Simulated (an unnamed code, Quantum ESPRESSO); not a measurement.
# Magnetic starts on TiTe2 in the CdI2 structure

Aim: find out whether TiTe2 in the CdI2 structure keeps magnetic moments.

Calculated with Quantum ESPRESSO 7.5; PBE with U = 2.4 eV on Ti d, ortho-atomic projectors; plane waves, U on orthogonalised atomic orbitals unless named otherwise, collinear spin, no spin–orbit coupling.

## Step 1: Set-up

Symmetry: P-3m1, No. 164, trigonal system. Conventional cell: a = 3.719 Å, b = 3.719 Å, c = 6.221 Å, α = 90.00°, β = 90.00°, γ = 120.00°. Nearest to Ti lie 6 Te at 2.74 Å. Te has 3 Ti at 2.74 Å nearest. CdI2 prototype, lattice guessed from radii. Farther neighbours and most contacts between anions are not listed.

This cell was built for the study (CdI2 prototype, lattice guessed from radii), not taken from an experiment; the compound need not form in this structure.

The cell was relaxed beforehand in the unnamed code under PBEsol with U = 3.15 eV on Ti d, ortho-atomic projectors, D3(BJ) dispersion, from parallel moments.

## Step 2: A first run with parallel moments

One run in the crystal's own cell, under PBE with U = 2.4 eV on Ti d, ortho-atomic projectors, Quantum ESPRESSO with GBRV potentials, shows which elements keep a moment. Transition or f elements with 0.3 μB or more enter the spin model; moments induced on other atoms do not.

The input, pw.in:

```
&control
  calculation = 'scf'
  prefix = 'pw'
  outdir = './tmp/'
  pseudo_dir = './pseudo/'
  verbosity = 'low'
/
&system
  ibrav = 0
  nat = 3
  ntyp = 2
  ecutwfc = 45
  ecutrho = 360
  nbnd = 21
  occupations = 'smearing'
  smearing = 'fd'
  degauss = 0.00367493
  nspin = 2
  starting_magnetization(1) = 0.0833
/
&electrons
  conv_thr = 7.5e-09
  electron_maxstep = 120
  mixing_beta = 0.3
  mixing_mode = 'plain'
/
ATOMIC_SPECIES
  Ti 47.8670 Ti.upf
  Te 127.6000 Te.upf
CELL_PARAMETERS angstrom
  3.71948629 0.00000000 0.00000000
  -1.85974315 3.22116962 0.00000000
  0.00000000 0.00000000 6.22099137
ATOMIC_POSITIONS crystal
  Ti 0.00000000 0.00000000 0.00000000
  Te 0.33333333 0.66666667 0.27352170
  Te 0.66666667 0.33333333 0.72647830
K_POINTS automatic
  7 7 4 0 0 0
HUBBARD {ortho-atomic}
U Ti-3d 2.4
```

Started as:

```sh
> OMP_NUM_THREADS=1 mpirun -n 4 pw.x -nk 4 -in pw.in > pw.out
```

What it wrote:

```text
Program PWSCF v.7.5 starts
[...]
unit-cell volume          =     502.9824 (a.u.)^3
     number of atoms/cell      =            3
[...]
number of electrons       =        24.00
     number of Kohn-Sham states=           21
     kinetic-energy cutoff     =      45.0000  Ry
     charge density cutoff     =     360.0000  Ry
     scf convergence threshold =      7.5E-09
[...]
Exchange-correlation= SLA  PW   PBE  PBE
[...]
Hubbard projectors: ortho-atomic
     Hubbard parameters of DFT+U (Dudarev formulation) in eV:
[...]
atomic species   magnetization
[...]
12 Sym. Ops., with inversion, found
[...]
number of k points=    28  Fermi-Dirac smearing, width (Ry)=  0.0037
[...]
Number of occupied Hubbard levels =    1.0000
     Atomic wfc used for Hubbard projectors are orthogonalized
[...]
iteration #  1     ecut=    45.00 Ry     beta= 0.30
[...]
Number of occupied Hubbard levels =    2.7615
[...]
total energy              =    -172.14852957 Ry
     estimated scf accuracy    <       0.42181107 Ry
     total magnetization       =     0.45 Bohr mag/cell
     absolute magnetization    =     0.87 Bohr mag/cell
     iteration #  2     ecut=    45.00 Ry     beta= 0.30
[...]
total energy              =    -172.19564287 Ry
     estimated scf accuracy    <       0.29135828 Ry
     total magnetization       =     0.16 Bohr mag/cell
     absolute magnetization    =     0.49 Bohr mag/cell
     iteration #  3     ecut=    45.00 Ry     beta= 0.30
[...]
total energy              =    -172.23118693 Ry
     estimated scf accuracy    <       0.04298536 Ry
     total magnetization       =     0.33 Bohr mag/cell
     absolute magnetization    =     0.73 Bohr mag/cell
[...]
total energy              =    -172.23968200 Ry
[...]
iteration # 27     ecut=    45.00 Ry     beta= 0.30
[...]
total energy              =    -172.23968389 Ry
     estimated scf accuracy    <       0.00000003 Ry
     total magnetization       =     0.01 Bohr mag/cell
     absolute magnetization    =     0.02 Bohr mag/cell
     iteration # 28     ecut=    45.00 Ry     beta= 0.30
[...]
Magnetic moment per site  (integrated on atomic sphere of radius R)
     atom   1 (R=0.304)  charge= 10.1759  magn=  0.0082
     atom   2 (R=0.304)  charge=  3.3065  magn= -0.0011
     atom   3 (R=0.304)  charge=  3.3065  magn= -0.0011
     End of self-consistent calculation
     =================== HUBBARD OCCUPATIONS ===================
     ------------------------ ATOM    1 ------------------------
     Tr[ns(  1)] (up, down, total) =   1.21572  1.20536  2.42107
     Atomic magnetic moment for atom   1 =   0.01036
     SPIN  1
     eigenvalues:
       0.146  0.167  0.167  0.368  0.368
     eigenvectors (columns):
       1.000  0.000 -0.000  0.000 -0.000
       0.000 -0.437 -0.161  0.124  0.876
[...]
occupation matrix ns (before diag.):
[...]
SPIN  2
     eigenvalues:
[...]
eigenvectors (columns):
[...]
occupation matrix ns (before diag.):
[...]
Number of occupied Hubbard levels =    2.4211
 ------ SPIN UP ------------
          k = 0.0000 0.0000 0.0000 (  2575 PWs)   bands (ev):
   -48.9263 -25.1705 -25.1705 -25.1208  -3.7902  -1.8831   3.3638   7.3301
     7.3301   9.7165   9.7165   9.7642  10.0809  10.2590  10.2590  12.0502
[...]
k = 0.0000 0.0000 0.1495 (  2587 PWs)   bands (ev):
   -48.9263 -25.1705 -25.1705 -25.1208  -3.5910  -2.2922   4.1618   7.3779
[...]
k = 0.0000 0.0000-0.2989 (  2510 PWs)   bands (ev):
[...]
k = 0.0000 0.1650 0.0000 (  2581 PWs)   bands (ev):
[...]
k = 0.0000 0.1650-0.2989 (  2568 PWs)   bands (ev):
[...]
k = 0.0000 0.3299-0.2989 (  2562 PWs)   bands (ev):
[...]
k =-0.1429 0.4124-0.1495 (  2562 PWs)   bands (ev):
[...]
------ SPIN DOWN ----------
[...]
k = 0.2857 0.4949 0.0000 (  2542 PWs)   bands (ev):
[...]
k = 0.2857 0.4949 0.1495 (  2551 PWs)   bands (ev):
[...]
k = 0.0000 0.3299-0.1495 (  2577 PWs)   bands (ev):
[...]
k = 0.0000 0.4949-0.1495 (  2561 PWs)   bands (ev):
[...]
12.3321  13.5132  14.4801  15.4524  16.6142
          k =-0.1429 0.4124-0.1495 (  2562 PWs)   bands (ev):
   -48.9144 -25.2014 -25.1766 -25.1010  -2.1792  -1.5543   4.5479   5.1173
     6.1595   6.8610   6.9190   7.5290  10.1046  10.4130  10.8317  11.4370
    12.5451  14.2364  15.6280  15.9343  16.7411
     the Fermi energy is     9.2765 ev
!    total energy              =    -172.23968414 Ry
     estimated scf accuracy    <          4.8E-09 Ry
     smearing contrib. (-TS)   =      -0.00065801 Ry
     internal energy E=F+TS    =    -172.23902613 Ry
     The total energy is F=E-TS. E is the sum of the following terms:
     one-electron contribution =     -72.65062514 Ry
     hartree contribution      =      44.92674417 Ry
     xc contribution           =     -47.05660927 Ry
     ewald contribution        =     -97.61110225 Ry
     Hubbard energy            =       0.15256636 Ry
     total magnetization       =     0.01 Bohr mag/cell
     absolute magnetization    =     0.01 Bohr mag/cell
     convergence has been achieved in  28 iterations
=------------------------------------------------------------------------------=
   JOB DONE.
=------------------------------------------------------------------------------=
```

It took 33 s on 4 MPI ranks of Arm Neoverse V2, shared host; peak memory 0.64 GiB; 2.2 min of CPU time.

No atom keeps a moment above 0.05 μB.

The run ends non-magnetic; no element reaches 0.3 μB.

## Step 3: Parallel start

The parallel start is run again with a narrower occupation width, which is kinder to small moments.

pw.in: that of step 2 with these lines changed.

```diff
@@ -16,3 +16,3 @@
   smearing = 'fd'
-  degauss = 0.00367493
+  degauss = 0.00293995
   nspin = 2
```

What it wrote:

```text
[banner, memory and clock lines left out]
Program PWSCF v.7.5 starts
[...]
unit-cell volume          =     502.9824 (a.u.)^3
     number of atoms/cell      =            3
[...]
number of electrons       =        24.00
     number of Kohn-Sham states=           21
     kinetic-energy cutoff     =      45.0000  Ry
     charge density cutoff     =     360.0000  Ry
     scf convergence threshold =      7.5E-09
[...]
Exchange-correlation= SLA  PW   PBE  PBE
[...]
Hubbard projectors: ortho-atomic
     Hubbard parameters of DFT+U (Dudarev formulation) in eV:
[...]
atomic species   magnetization
[...]
12 Sym. Ops., with inversion, found
[...]
number of k points=    28  Fermi-Dirac smearing, width (Ry)=  0.0029
[...]
Number of occupied Hubbard levels =    1.0000
     Atomic wfc used for Hubbard projectors are orthogonalized
[...]
iteration #  1     ecut=    45.00 Ry     beta= 0.30
[...]
Number of occupied Hubbard levels =    2.7624
[...]
total energy              =    -172.14817934 Ry
     estimated scf accuracy    <       0.42215454 Ry
     total magnetization       =     0.46 Bohr mag/cell
     absolute magnetization    =     0.87 Bohr mag/cell
     iteration #  2     ecut=    45.00 Ry     beta= 0.30
[...]
total energy              =    -172.19544537 Ry
     estimated scf accuracy    <       0.29227317 Ry
     total magnetization       =     0.16 Bohr mag/cell
     absolute magnetization    =     0.49 Bohr mag/cell
     iteration #  3     ecut=    45.00 Ry     beta= 0.30
[...]
total energy              =    -172.23115734 Ry
     estimated scf accuracy    <       0.04257125 Ry
     total magnetization       =     0.33 Bohr mag/cell
     absolute magnetization    =     0.73 Bohr mag/cell
[...]
total energy              =    -172.23956474 Ry
[...]
iteration # 38     ecut=    45.00 Ry     beta= 0.30
[...]
total energy              =    -172.23956556 Ry
     estimated scf accuracy    <       0.00000003 Ry
     total magnetization       =     0.01 Bohr mag/cell
     absolute magnetization    =     0.01 Bohr mag/cell
     iteration # 39     ecut=    45.00 Ry     beta= 0.30
[...]
Magnetic moment per site  (integrated on atomic sphere of radius R)
     atom   1 (R=0.304)  charge= 10.1758  magn=  0.0037
     atom   2 (R=0.304)  charge=  3.3066  magn= -0.0005
     atom   3 (R=0.304)  charge=  3.3066  magn= -0.0005
     End of self-consistent calculation
     =================== HUBBARD OCCUPATIONS ===================
     ------------------------ ATOM    1 ------------------------
     Tr[ns(  1)] (up, down, total) =   1.21275  1.20811  2.42085
     Atomic magnetic moment for atom   1 =   0.00464
     SPIN  1
     eigenvalues:
       0.145  0.166  0.166  0.368  0.368
     eigenvectors (columns):
       1.000  0.000 -0.000  0.000 -0.000
[... cut ...]
    12.1080  15.0601  16.4012  16.5413  17.5964
          k = 0.0000 0.1650 0.1495 (  2576 PWs)   bands (ev):
   -48.9240 -25.1782 -25.1711 -25.1169  -3.3613  -2.1297   4.3378   6.8517
     7.2918   7.7235   8.6257   9.1545   9.8274  10.7252  10.9948  11.6901
[...]
k = 0.0000 0.1650-0.2989 (  2568 PWs)   bands (ev):
   -48.9240 -25.1782 -25.1711 -25.1169  -2.8850  -2.7670   5.7248   6.0732
[...]
k = 0.0000 0.3299 0.0000 (  2575 PWs)   bands (ev):
[...]
k = 0.0000 0.3299 0.1495 (  2577 PWs)   bands (ev):
[...]
k = 0.0000 0.3299-0.2989 (  2562 PWs)   bands (ev):
[...]
k = 0.0000 0.4949-0.2989 (  2560 PWs)   bands (ev):
[...]
k =-0.1429 0.4124-0.1495 (  2562 PWs)   bands (ev):
[...]
------ SPIN DOWN ----------
[...]
k = 0.2857 0.4949 0.0000 (  2542 PWs)   bands (ev):
[...]
k = 0.2857 0.4949 0.1495 (  2551 PWs)   bands (ev):
[...]
k = 0.0000 0.3299-0.1495 (  2577 PWs)   bands (ev):
[...]
k = 0.0000 0.4949-0.1495 (  2561 PWs)   bands (ev):
[...]
12.3304  13.5121  14.4797  15.4518  16.6135
          k =-0.1429 0.4124-0.1495 (  2562 PWs)   bands (ev):
   -48.9177 -25.2043 -25.1795 -25.1049  -2.1787  -1.5538   4.5479   5.1170
     6.1593   6.8604   6.9181   7.5281  10.1005  10.4095  10.8278  11.4341
    12.5432  14.2359  15.6274  15.9337  16.7406
     the Fermi energy is     9.2786 ev
!    total energy              =    -172.23956583 Ry
     estimated scf accuracy    <          5.7E-10 Ry
     smearing contrib. (-TS)   =      -0.00042029 Ry
     internal energy E=F+TS    =    -172.23914554 Ry
     The total energy is F=E-TS. E is the sum of the following terms:
     one-electron contribution =     -72.65014558 Ry
     hartree contribution      =      44.92614029 Ry
     xc contribution           =     -47.05657919 Ry
     ewald contribution        =     -97.61110225 Ry
     Hubbard energy            =       0.15254119 Ry
     total magnetization       =     0.00 Bohr mag/cell
     absolute magnetization    =     0.01 Bohr mag/cell
     convergence has been achieved in  39 iterations
```

The job ended after 44 s (4 MPI ranks; peak memory 0.61 GiB; 2.9 min of CPU time).

No atom keeps a moment above 0.05 μB.

The run ends non-magnetic.

## Step 4: Results

| Item | Value |
| --- | --- |
| start “parallel +” | non-magnetic |

TiTe2 in the CdI2 structure keeps no moment at this level from any start that finished. The cell was built from a prototype and relaxed; a distortion that needs a larger cell, or another structure that the compound may prefer, is not captured.

[Logs and program files are shortened in this print: banners, set-up blocks, solver, clock and traceback lines can be left out without a mark of their own.]

[Logs are printed without paths, hosts, clocks, repeated set-up lines and the standing remarks that a program may print on its own settings, such as how far it seeks lower states.]

[Hosts, paths, dates, database ids (printed as entryN), source tags and the programs' standing remarks are cut or masked in the printed files.]

[Where a cell is said to come from a database of computed structures, the database is the Materials Project.]
